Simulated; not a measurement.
# Is the response still linear at 0.4 V/Å? 1T-HfS2 bilayer, AB

The dipole of a slab grows in proportion to a weak field along its normal. Does the weak-field slope carry to a strong field?

**Method.** Plane waves with PAW datasets (the program's set soft_2), PBE-D3(BJ); atoms held at their relaxed places, 18 Å of vacuum, dipole correction, cell area 11.31 Å², 18×18 k-points, smearing 0.02585 eV. Without field the slab has a gap of 1.04 eV.

| run | field (V/Å) | dipole (e·Å) |
| --- | --- | --- |
| run 1 | −0.10 | −0.05929 |
| run 2 | −0.05 | −0.02964 |
| run 3 | 0.00 | 0.00000 |
| run 4 | 0.05 | 0.02964 |
| run 5 | 0.10 | 0.05928 |
| run 6 | 0.40 | ? |

**Question.** What value belongs in the row marked “?”, and how far can the other rows tell?

A least-squares line through the 5 rows shown has slope 0.592840 and intercept −0.000002; no row lies more than 0.00001 e·Å off it. A perfect conductor with that slope would be 180.95 × 0.59284 / 11.31 = 9.48 Å thick. At 0.40 it gives 0.592840 × 0.40 + (−0.000002) = 0.23713 e·Å, beyond the rows fitted. Rounding and scatter of the rows alone allow about ±0.00002 e·Å there.

The run itself gives 0.23740 e·Å: a miss of +0.00027 e·Å. That is under 1 % of the induced dipole, so the response is still linear.

**Limits.** Ions are held, so this is the electronic response. Of the series that stay linear within 1 %, this collection keeps about one in seven, and it keeps all that bend. Spin-orbit coupling is left out, which changes the bands of elements this heavy.

Measured cost of this study's runs, whether or not they are used above (PBE-D3(BJ), HfS2, 6 atoms, cutoff 420 eV), all on 4 threads of Arm Neoverse N1, shared host:

| run | k-mesh | runs | wall time |
| --- | --- | --- | --- |
| cell relaxation | 12×12×1 | 1 | 2.1 min |
| SCF, bands and DOS | 18×18×1 | 1 | 45 s |
| SCF and bands | 18×18×1 | 10 | 48 to 53 s each |
